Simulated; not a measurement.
# Linear and quadratic Stark coefficients of the band gap in a hypothetical 1T-CaClI monolayer

## What is wanted

A group considering a polar monolayer under a gate needs to know how far a normal field moves its band gap, and whether one coefficient is enough. The layer here is hypothetical 1T-CaClI, a calcium plane between a chlorine plane and an iodine plane. Its gap has been computed without field and at four fields. These rows must give the Stark coefficients, some information on the band-edge states, and the gap at a stronger field kept out of the fit.

| quantity | symbol | value | unit | origin |
| --- | --- | --- | --- | --- |
| gap without field | $E_0$ | 3.8809 | eV | computed [1] |
| withheld field, as in the vacuum outside | $F^*$ | 0.35 | V/Å | setting of the series |
| distance between the outermost atomic planes | $t$ | 3.198 | Å | computed [1] |

[1] Computed: unnamed code, plane-wave DFT, PBE-D3(BJ), built-in PAW.

All fields are those in the vacuum outside the layer. In a gated device the corresponding quantity is the displacement field divided by $\varepsilon_0$.

## The model

A field $F$ along $z$ adds $eFz$ to an electron's energy. The induced charge weakens the field inside the layer. The first approximation is to describe this by one constant factor, $1/\varepsilon_{\rm eff}$. Perturbation theory, stopped at second order, then gives for a state $n$

$$E_n(F)=E_n(0)+\frac{eF}{\varepsilon_{\rm eff}}\langle z\rangle_n+\left(\frac{eF}{\varepsilon_{\rm eff}}\right)^2\sum_{m\ne n}\frac{|z_{mn}|^2}{E_n-E_m}.$$

The sum runs over states of the same in-plane wave vector. Subtracting the valence edge $v$ from the conduction edge $c$ gives

$$E_g=E_0+aF+bF^2,\qquad a=\frac{e(\langle z\rangle_c-\langle z\rangle_v)}{\varepsilon_{\rm eff}}.$$

Thus $|a|$, in eV per V/Å, is a length in Å: the separation $d$ of the edge-state centres divided by $\varepsilon_{\rm eff}$. A mirror plane or inversion centre would make it zero. The coefficient $b$ collects the second-order terms and, in a self-consistent calculation, any change of the screening with field. The law also assumes that the same two states remain the band edges throughout.

Division by the field turns the law into a straight line:

$$Y=\frac{E_g-E_0}{F}=a+bF.$$

## Working the coefficients

Fitted rows; u = F less its mean, w = Y less its mean; the sums of the last two columns are S_xx and S_xy (computed: unnamed code, plane-wave DFT, PBE-D3(BJ), built-in PAW):

| E_g (eV) | F (V/Å) | Y (e Å) | u | w | u² | u·w |
| --- | --- | --- | --- | --- | --- | --- |
| 3.8141 | −0.20 | 0.334 | −0.200 | 0.0025 | 0.04000 | −0.0005000 |
| 3.8476 | −0.10 | 0.333 | −0.100 | 0.0015 | 0.01000 | −0.0001500 |
| 3.9139 | 0.10 | 0.330 | 0.100 | −0.0015 | 0.01000 | −0.0001500 |
| 3.9467 | 0.20 | 0.329 | 0.200 | −0.0025 | 0.04000 | −0.0005000 |
| sum | 0.00 | 1.326 |  |  | 0.10000 | −0.0013000 |
| mean | 0.000 | 0.3315 |  |  |  |  |

The slope is the ratio of the two sums:

$$b=\frac{S_{xy}}{S_{xx}}=\frac{-0.0013000\ \text{eV}}{0.10000\ (\text{V/Å})^2}=-0.0130\ e\,\text{Å}^2/\text{V}.$$

The mean field is zero, so the intercept is the mean of $Y$:

$$a=\bar Y-b\bar F=0.3315-(-0.0130)\times0=0.3315\ e\,\text{Å}.$$

Residuals of the line, Y less (intercept + slope × F) (arithmetic):

| F | Y | line | residual |
| --- | --- | --- | --- |
| −0.20 | 0.334 | 0.3341 | −0.0001 |
| −0.10 | 0.333 | 0.3328 | 0.0002 |
| 0.10 | 0.330 | 0.3302 | −0.0002 |
| 0.20 | 0.329 | 0.3289 | 0.0001 |

The residuals are smaller than the last printed digit of $Y$, and their pattern carries no information. For the scatter $s$, the root-mean-square rounding error is used instead, about three tenths of that digit: $s=3.0\times10^{-4}\ e\,\text{Å}$.

Rounding matters more for $b$ than for $a$. An error $\delta$ in $E_0$ changes each $Y$ by $-\delta/F$, which tilts the line but leaves its mean unchanged. If all five gaps were rounded in the least favourable way, $b$ would move by about $0.004\ e\,\text{Å}^2/\text{V}$. Its negative sign survives, but its third figure has no weight.

For device use, 1 V/nm is 0.1 V/Å, and the tuning at small field is

$$\frac{dE_g}{dF}=0.3315\times0.1\times10^3=33.2\ \text{meV per V/nm}.$$

As a share of the distance between the outer atomic planes, the effective separation is

$$\frac{|a|}{t}=\frac{0.3315\ \text{Å}}{3.198\ \text{Å}}=0.10.$$

## The gap at the withheld field

With both terms,

$$E^*=3.8809+0.3500\times[0.3315+(-0.0130)\times0.3500]=3.995\ \text{eV}.$$

With the linear term alone,

$$E^*_{\rm lin}=3.8809+0.3315\times0.3500=3.997\ \text{eV}.$$

This field lies outside the fitted range, so an error in the slope is magnified. With four rows, the standard error of $Y$ there is

$$\sigma_{\rm pred}=s\sqrt{1+\frac14+\frac{(F^*-\bar F)^2}{S_{xx}}}
=3.0\times10^{-4}\sqrt{1+\frac14+\frac{0.1225}{0.10000}}
=4.7\times10^{-4}\ e\,\text{Å}.$$

Multiplied by the field, this is about 0.0002 eV in the gap. It is a guide to rounding and misfit, not a statistical confidence limit.

| quantity | model | reference value | unit | model less reference |
| --- | --- | --- | --- | --- |
| gap at 0.35 V/Å, two terms | 3.995 | 3.995 (a) | eV | 0 |
| the same, linear term alone | 3.997 | 3.995 (a) | eV | +0.0020 |

(a) Full calculation of the withheld field, by the program, plane-wave DFT, PBE-D3(BJ), built-in PAW.

## Answer and its doubt

The two-term law agrees with the full calculation to the last printed digit. Most of the total gap was already present in $E_0$; the real test is the shift of 0.114 eV. The linear law overshoots by about 0.002 eV, the sign and size expected from the omitted quadratic term. For ordinary device fields, the linear coefficient is enough.

The reference is a calculation at the same PBE-D3(BJ) level, so the agreement tests the field law and not the functional. The absolute gap could be too small by an electronvolt or more, as is usual for a semilocal functional in a wide-gap halide. Spin–orbit coupling, left out here, would act the other way if the valence edge is mainly iodine in character, raising it by roughly a few tenths of an electronvolt. The shift with field is sounder than the gap itself.

For a static gate, the main doubt is that the atoms were held at their zero-field positions. In an ionic layer, the calcium and halogen planes move oppositely in a field. Their added screening should reduce $|a|$, perhaps by tens of per cent, although the changed bond lengths also shift the edges and could alter that estimate.

## What would improve it

The first need is a field series with relaxed atoms. Edge-state densities along $z$ would separate $d$ from $\varepsilon_{\rm eff}$. A hybrid-functional or quasiparticle calculation with spin–orbit coupling would improve the absolute gap. If the layer were made, electroabsorption under a gate could test the shift, after allowance for the field dependence of the exciton binding.

## What the agreement says of CaClI

The positive $a$ places the centre of the conduction-edge state further along $+z$ than that of the valence-edge state. It does not place them on opposite faces: a separation equal to the full thickness would require $\varepsilon_{\rm eff}$ near 10, too large for the electronic screening of a wide-gap halide. A rough value of 3 gives a separation of about 1 Å. The edge states are therefore offset but probably overlap within the stack. An iodine-rich valence edge and a conduction edge with much calcium character would fit this picture, but the coefficients alone do not prove it.

The negative $b$ shows a net narrowing at second order. The full calculation puts the two edges at different in-plane wave vectors, so a uniform normal field does not mix them with each other. Each edge is pushed only by states at its own wave vector. In the perturbation picture, repulsion by higher conduction states and deeper valence states, which narrows the gap, outweighs repulsion by states across the gap, which widens it. The coefficient gives only this balance, not the movement of each edge.

The agreement at the withheld field also argues against a change of edge state up to that point. At still stronger fields, states in the vacuum can fall below the layer's conduction edge. The computed gap would then depend on the width of the vacuum in the cell, and this law would no longer describe the material.

Wall times in the study that this comes from, which may hold more runs than are used here (PBE-D3(BJ), CaICl, 3 atoms, k-mesh 12×12×1, cutoff 420 eV), all on 2 threads of Arm Neoverse N1, shared host:

| run | runs | wall time |
| --- | --- | --- |
| SCF, bands and DOS | 2 | 41 to 52 s each |
| SCF and bands | 4 | 37 to 43 s each |
